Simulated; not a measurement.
Computed results, one entry a study.

**Random alloy of the diamond Si-Ge line, x = 0.625 (64 atoms): from LDA to hybrid functionals**

The cell holds 64 atoms: 24 Si and 40 Ge. Cell: a = 11.302 Å, b = 11.302 Å, c = 11.302 Å, α = 90.0°, β = 90.0°, γ = 90.0°. It derives from Si (diamond Si-Ge) and Ge, repeated 2×2×2. diamond Si-Ge: 64 atoms, 40 of 64 Si sites given to Ge at random, cell and internal coordinates interpolated linearly between the end members (Vegard's rule); not relaxed, displaced by a Gaussian of 0.02 A. Lattice constants are starting values near those of PBE.

| Property | Result |
| --- | --- |
| method | Kohn-Sham DFT, PBE, PAW (set soft_2), plane waves (and 6 further levels or steps) |
| program | unnamed code |
| settings of one run | cutoff 420 eV, 1×1×1 k-mesh, fixed occupations, threads 4, repeats 1×1×1, PAW set soft 2 |
| cost | 8 runs, 27 min in all on 4 threads of Arm Neoverse V1, shared host (the runs of this entry) |
| notes | One k-point samples the zone, so gaps and level spacings can miss the band edges. The geometry was built by rule, was displaced at random and isn’t relaxed at this level: its force components are 0.39 eV/Å r.m.s. The host structure and its lattice constant were typed by rule, without a check against the phase diagram. |
| free energy per atom | -2922.6355 eV/atom |
| density | 4.117 g/cm³ |
| pressure | -0.1026 GPa |
| r.m.s. force component | 0.3859 eV/Å |
| spacing of highest filled and lowest empty level | 0.3545 eV |
| wall time of the 7 DFT runs | 26 min |

In order of size, the gap is 0.208 eV (LDA), 0.279 eV (PBEsol), 0.354 eV (PBE), 0.630 eV (r2SCAN), 1.06 eV (HSE06), 1.46 eV (B3LYP) and 1.73 eV (PBE0). Among the changes of functional, dispersion, potentials or spin set against this reference, functional LDA moves the forces most, by 52 meV/Å r.m.s. (13 %).

[Hosts, paths, dates, database ids (printed as entryN), source tags and the programs' standing remarks are cut or masked in the printed files.]
